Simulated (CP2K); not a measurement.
# Near-edge X-ray absorption of ethylene glycol by TDDFT, part 2 of 2

Wanted: line positions and strengths at the C K edge of ethylene glycol.

CP2K 2026.2; core excitations of ethylene glycol by linear-response TDDFT with core-valence separation.

So far. Step 4 (GW2X correction, C K edge): Against PBEh(45%) in aug-cc-pVDZ, the leading line moves by +6.47 eV, to 291.19 eV. Step 5 (Another functional, C K edge): Against PBEh(45%) in aug-cc-pVDZ, the leading line moves by -6.43 eV, to 278.29 eV; the strength of C2's goes from 0.0233 to 0.0089, so the two may not be the same state.

## (6) GW2X on another functional, C K edge

Level of this step: core excitations by linear-response TDDFT with core-valence separation, all-electron GAPW, PBE0, GW2X correction of the core level (CP2K).

Changed: functional from PBEh(45%) to PBE0 and GW2X switched on. The orbitals of the earlier run with this functional and basis are copied in, so most of the SCF is skipped.

The input, run.inp:

```
&GLOBAL
  PROJECT mol
  RUN_TYPE ENERGY
  PRINT_LEVEL LOW
  PREFERRED_DIAG_LIBRARY SCALAPACK
&END GLOBAL
&FORCE_EVAL
  &DFT
    BASIS_SET_FILE_NAME EMSL_BASIS_SETS
    POTENTIAL_FILE_NAME POTENTIAL
    AUTO_BASIS RI_XAS MEDIUM
    CHARGE 0
    &MGRID
      CUTOFF 300
      REL_CUTOFF 50
      NGRIDS 5
    &END MGRID
    &QS
      METHOD GAPW
    &END QS
    &POISSON
      PERIODIC NONE
      PSOLVER WAVELET
    &END POISSON
    &SCF
      SCF_GUESS RESTART
      EPS_SCF 1.0E-07
      MAX_SCF 60
    &END SCF
    &XC
      &XC_FUNCTIONAL
        &HYB_GGA_XC_PBEH
        &END HYB_GGA_XC_PBEH
      &END XC_FUNCTIONAL
      &HF
        FRACTION 0.25
        &MEMORY
          MAX_MEMORY 3600
        &END MEMORY
      &END HF
    &END XC
    &XAS_TDP
      &DONOR_STATES
        DEFINE_EXCITED BY_INDEX
        ATOM_LIST 2
        STATE_TYPES 1s
        N_SEARCH 4
        LOCALIZE
      &END DONOR_STATES
      TAMM_DANCOFF T
      N_EXCITED 30
      GRID C 150 200
      &KERNEL
        RI_REGION 3
        &XC_FUNCTIONAL
          &HYB_GGA_XC_PBEH
          &END HYB_GGA_XC_PBEH
        &END XC_FUNCTIONAL
        &EXACT_EXCHANGE
          FRACTION 0.25
        &END EXACT_EXCHANGE
      &END KERNEL
      &GW2X
      &END GW2X
    &END XAS_TDP
    &LOCALIZE
    &END LOCALIZE
  &END DFT
  &SUBSYS
    &CELL
      ABC 12 12 12
      PERIODIC NONE
    &END CELL
    &TOPOLOGY
      &CENTER_COORDINATES
      &END CENTER_COORDINATES
    &END TOPOLOGY
    &COORD
      O     1.310992   -0.704101    0.147517
      C     0.545047    0.493661   -0.111478
      C    -0.883888    0.046916   -0.356226
      O    -1.440029   -0.612509    0.789159
      H     2.168447   -0.445610    0.522327
      H     0.580008    1.170841    0.758038
      H     0.932506    1.026090   -0.998255
      H    -1.517600    0.921451   -0.557977
      H    -0.914150   -0.613610   -1.241615
      H    -0.781334   -1.283129    1.048511
    &END COORD
    &KIND O
      BASIS_SET aug-cc-pVDZ
      POTENTIAL ALL
    &END KIND
    &KIND C
      BASIS_SET aug-cc-pVDZ
      POTENTIAL ALL
    &END KIND
    &KIND H
      BASIS_SET aug-cc-pVDZ
      POTENTIAL ALL
    &END KIND
  &END SUBSYS
&END FORCE_EVAL
```

Command:

```bash
OMP_NUM_THREADS=2 cp2k.psmp -i run.inp -o run.out
```

Numbers of over 12 decimals in the logs are rounded to 6 here.

The log of the run:

```text
 [... SCF ...]
 Total energy:                                              -230.036195
 [...]
  # Start of calculations for donor state of type 1s for atom   2 of kind C
    The following localized MO(s) have been associated with the donor state(s)
    based on the overlap with the components of a minimal STO basis:
                                             Spin   MO index     overlap(sum)
                                                1          3          0.99098
[...]
3                        0.007666
      Final GW2X shift for this donor MO (eV):  13.652642
    Calculations done:
    First singlet XAS excitation energy (eV):                291.941646
    Ionization potentials for XPS (GW2X):                    293.626685
  !===========================================================================!
  !     End of TDDFPT driven X-rays absorption spectroscopy calculations      !
  !===========================================================================!
 ENERGY| Total FORCE_EVAL ( QS ) energy [hartree]           -228.953957
```

It took 12 s on 2 threads of Arm Neoverse V2, shared host; peak memory 1.4 GiB.

The closing ENERGY line (-228.954 Ha) differs from the SCF total energy (-230.036 Ha); it is printed after the GW2X step and isn't used here.

Against PBEh(45%) in aug-cc-pVDZ, the leading line moves by +7.22 eV, to 291.94 eV.

| atom | GW2X shift (eV) | core ionisation energy (eV) | leading line (eV) | term value (eV) |
| --- | --- | --- | --- | --- |
| C2 | 13.65 | 293.63 | 291.94 | 1.69 |

## (7) Another basis, C K edge

Changed: basis from aug-cc-pVDZ to pc-1.

The input, run.inp:

```
&GLOBAL
  PROJECT mol
  RUN_TYPE ENERGY
  PRINT_LEVEL LOW
  PREFERRED_DIAG_LIBRARY SCALAPACK
&END GLOBAL
&FORCE_EVAL
  &DFT
    BASIS_SET_FILE_NAME EMSL_BASIS_SETS
    POTENTIAL_FILE_NAME POTENTIAL
    AUTO_BASIS RI_XAS MEDIUM
    CHARGE 0
    &MGRID
      CUTOFF 300
      REL_CUTOFF 50
      NGRIDS 5
    &END MGRID
    &QS
      METHOD GAPW
    &END QS
    &POISSON
      PERIODIC NONE
      PSOLVER WAVELET
    &END POISSON
    &SCF
      SCF_GUESS ATOMIC
      EPS_SCF 1.0E-07
      MAX_SCF 60
    &END SCF
    &XC
      &XC_FUNCTIONAL
        &HYB_GGA_XC_PBEH
          _BETA 0.45
        &END HYB_GGA_XC_PBEH
      &END XC_FUNCTIONAL
      &HF
        FRACTION 0.45
        &MEMORY
          MAX_MEMORY 3600
        &END MEMORY
      &END HF
    &END XC
    &XAS_TDP
      &DONOR_STATES
        DEFINE_EXCITED BY_INDEX
        ATOM_LIST 2
        STATE_TYPES 1s
        N_SEARCH 4
        LOCALIZE
      &END DONOR_STATES
      TAMM_DANCOFF T
      N_EXCITED 30
      GRID C 150 200
      &KERNEL
        RI_REGION 3
        &XC_FUNCTIONAL
          &HYB_GGA_XC_PBEH
            _BETA 0.45
          &END HYB_GGA_XC_PBEH
        &END XC_FUNCTIONAL
        &EXACT_EXCHANGE
          FRACTION 0.45
        &END EXACT_EXCHANGE
      &END KERNEL
    &END XAS_TDP
    &LOCALIZE
    &END LOCALIZE
  &END DFT
  &SUBSYS
    &CELL
      ABC 12 12 12
      PERIODIC NONE
    &END CELL
    &TOPOLOGY
      &CENTER_COORDINATES
      &END CENTER_COORDINATES
    &END TOPOLOGY
    &COORD
      O     1.310992   -0.704101    0.147517
      C     0.545047    0.493661   -0.111478
      C    -0.883888    0.046916   -0.356226
      O    -1.440029   -0.612509    0.789159
      H     2.168447   -0.445610    0.522327
      H     0.580008    1.170841    0.758038
      H     0.932506    1.026090   -0.998255
      H    -1.517600    0.921451   -0.557977
      H    -0.914150   -0.613610   -1.241615
      H    -0.781334   -1.283129    1.048511
    &END COORD
    &KIND O
      BASIS_SET pc-1
      POTENTIAL ALL
    &END KIND
    &KIND C
      BASIS_SET pc-1
      POTENTIAL ALL
    &END KIND
    &KIND H
      BASIS_SET pc-1
      POTENTIAL ALL
    &END KIND
  &END SUBSYS
&END FORCE_EVAL
```

The log of the run:

```text
 [... SCF ...]
 Total energy:                                              -229.960920
 [...]
  # Start of calculations for donor state of type 1s for atom   2 of kind C
    The following localized MO(s) have been associated with the donor state(s)
    based on the overlap with the components of a minimal STO basis:
                                             Spin   MO index     overlap(sum)
                                                1          3          0.99871
    The next best overlap for spin 1 is 0.00000 for MO with index    1
    Mulliken population analysis retricted to the associated MO(s) yields:
                                                  Spin  MO index     charge
                                                     1         3      0.999
    Calculations done:
    First singlet XAS excitation energy (eV):                284.927462
  !===========================================================================!
  !     End of TDDFPT driven X-rays absorption spectroscopy calculations      !
  !===========================================================================!
 ENERGY| Total FORCE_EVAL ( QS ) energy [hartree]           -229.960920
```

Elapsed: 23 s, on 2 threads; peak memory 1.1 GiB; 36 s of CPU time.

Against PBEh(45%) in aug-cc-pVDZ, the leading line moves by +0.21 eV, to 284.93 eV; the strength of C2's goes from 0.0233 to 0.0384. The next line of C2 over the strength cut lies 0.89 eV higher, against 0.77.

| atom | energy (eV) | states | strength, one atom |
| --- | --- | --- | --- |
| C2 (bonded to C, O and 2 H) | 284.93 | 1 | 0.0384 |
|  | 285.82 | 1 | 0.0238 |
|  | 286.08 | 1 | 0.0408 |
|  | 287.69 | 1 | 0.0100 |

## (8) Another input, C K edge

In this try the input is made faulty on purpose, to show what that does.

The input, run.inp:

```
&GLOBAL
  PROJECT mol
  RUN_TYPE ENERGY
  PRINT_LEVEL LOW
  PREFERRED_DIAG_LIBRARY SCALAPACK
&END GLOBAL
&FORCE_EVAL
  &DFT
    BASIS_SET_FILE_NAME EMSL_BASIS_SETS
    POTENTIAL_FILE_NAME POTENTIAL
    AUTO_BASIS RI_XAS MEDIUM
    CHARGE 0
    &MGRID
      CUTOFF 300
      REL_CUTOFF 50
      NGRIDS 5
    &END MGRID
    &QS
      METHOD GAPW
    &END QS
    &POISSON
      PERIODIC NONE
      PSOLVER WAVELET
    &END POISSON
    &SCF
      SCF_GUESS ATOMIC
      EPS_SCF 1.0E-07
      MAX_SCF 60
    &END SCF
    &XC
      &XC_FUNCTIONAL
        &HYB_GGA_XC_PBEH
          _BETA 0.45
        &END HYB_GGA_XC_PBEH
      &END XC_FUNCTIONAL
      &HF
        FRACTION 0.45
        &MEMORY
          MAX_MEMORY 3600
        &END MEMORY
      &END HF
    &END XC
    &XAS_TDP
      &DONOR_STATES
        DEFINE_EXCITED BY_INDEX
        ATOM_LIST 2
        STATE_TYPES 1s
        N_SEARCH 4
        LOCALIZE
      &END DONOR_STATES
      TAMM_DANCOFF T
      N_EXCITED 30
      GRID C 150 200
      &KERNEL
        RI_REGION 3
        &XC_FUNCTIONAL
          &HYB_GGA_XC_PBEH
            _BETA 0.45
          &END HYB_GGA_XC_PBEH
        &END XC_FUNCTIONAL
        &EXACT_EXCHANGE
          FRACTION 0.45
        &END EXACT_EXCHANGE
      &END KERNEL
    &END XAS_TDP
    &LOCALIZE
    &END LOCALIZE
  &END DFT
  &SUBSYS
    &CELL
      ABC 12 12 12
      PERIODIC NONE
    &END CELL
    &TOPOLOGY
      &CENTER_COORDINATES
      &END CENTER_COORDINATES
    &END TOPOLOGY
    &COORD
      O     1.310992   -0.704101    0.147517
      C     0.545047    0.493661   -0.111478
      C    -0.883888    0.046916   -0.356226
      O    -1.440029   -0.612509    0.789159
      H     2.168447   -0.445610    0.522327
      H     0.580008    1.170841    0.758038
      H     0.932506    1.026090   -0.998255
      H    -1.517600    0.921451   -0.557977
      H    -0.914150   -0.613610   -1.241615
      H    -0.781334   -1.283129    1.048511
    &END COORD
    &KIND O
      BASIS_SET 3-21G*
      POTENTIAL ALL
    &END KIND
    &KIND C
      BASIS_SET 3-21G*
      POTENTIAL ALL
    &END KIND
    &KIND H
      BASIS_SET 3-21G*
      POTENTIAL ALL
    &END KIND
  &END SUBSYS
&END FORCE_EVAL
```

The log of the run:

```text
 [... SCF ...]
 Total energy:                                              -228.730732
 [...]
  # Start of calculations for donor state of type 1s for atom   2 of kind C
    The following localized MO(s) have been associated with the donor state(s)
    based on the overlap with the components of a minimal STO basis:
                                             Spin   MO index     overlap(sum)
                                                1          3          0.99299
    The next best overlap for spin 1 is 0.00000 for MO with index    1
    Mulliken population analysis retricted to the associated MO(s) yields:
                                                  Spin  MO index     charge
                                                     1         3      0.994
    Calculations done:
    First singlet XAS excitation energy (eV):                284.225996
  !===========================================================================!
  !     End of TDDFPT driven X-rays absorption spectroscopy calculations      !
  !===========================================================================!
 ENERGY| Total FORCE_EVAL ( QS ) energy [hartree]           -228.730732
```

It took 18 s on 2 threads; peak memory 1 GiB; 27 s of CPU time.

The input has a fault: the basis is far too small. Against PBEh(45%) in aug-cc-pVDZ, the leading line moves by -0.49 eV, to 284.23 eV; the strength of C2's goes from 0.0233 to 0.0450. The next line of C2 over the strength cut lies 1.48 eV higher, against 0.77.

| atom | energy (eV) | states | strength, one atom |
| --- | --- | --- | --- |
| C2 (bonded to C, O and 2 H) | 284.23 | 1 | 0.0450 |
|  | 285.71 | 1 | 0.0466 |
|  | 285.85 | 1 | 0.0321 |
|  | 287.68 | 1 | 0.0110 |

## (9) The C K edge level by level

| level | exact exchange (%) | C2 (eV) |
| --- | --- | --- |
| PBE0 | 25 | 278.29 |
| PBEh(45%) | 45 | 284.72 |
| PBE0 + GW2X | 25 | 291.94 |
| PBEh(45%) + GW2X | 45 | 291.19 |

Leading lines.

## (10) Outcome

| Property | Result |
| --- | --- |
| C 1s ionisation energy, PBEh(45%) + GW2X | C2 293.85 eV |
| C K edge, leading lines, PBEh(45%) + GW2X | C2 291.19 eV |

What this shows: At the C K edge the leading line of C2 moves from 278.3 eV (PBE0) to 284.7 eV (PBEh(45%)); with GW2X it lies at 291.9 eV (PBE0) and 291.2 eV (PBEh(45%)). Lines are vertical, at one geometry, with no vibrational structure. GW2X ionisation energies and lines can be off by 1 to 2 eV either way, and a good line position may hide errors that cancel. Atoms with the same bonds but other surroundings in this conformer are left out. These values hold no scalar relativity, about 0.1 eV for C 1s. Rydberg lines, and the discretised continuum above threshold, depend on the basis and the box.

[Banner, clock and machine lines of the logs are left out without a mark of their own.]

[Logs are printed without paths, hosts, clocks, repeated set-up lines and the standing remarks that a program may print on its own settings, such as how far it seeks lower states.]

[Hosts, paths, dates, database ids (printed as entryN), source tags and the programs' standing remarks are cut or masked in the printed files.]
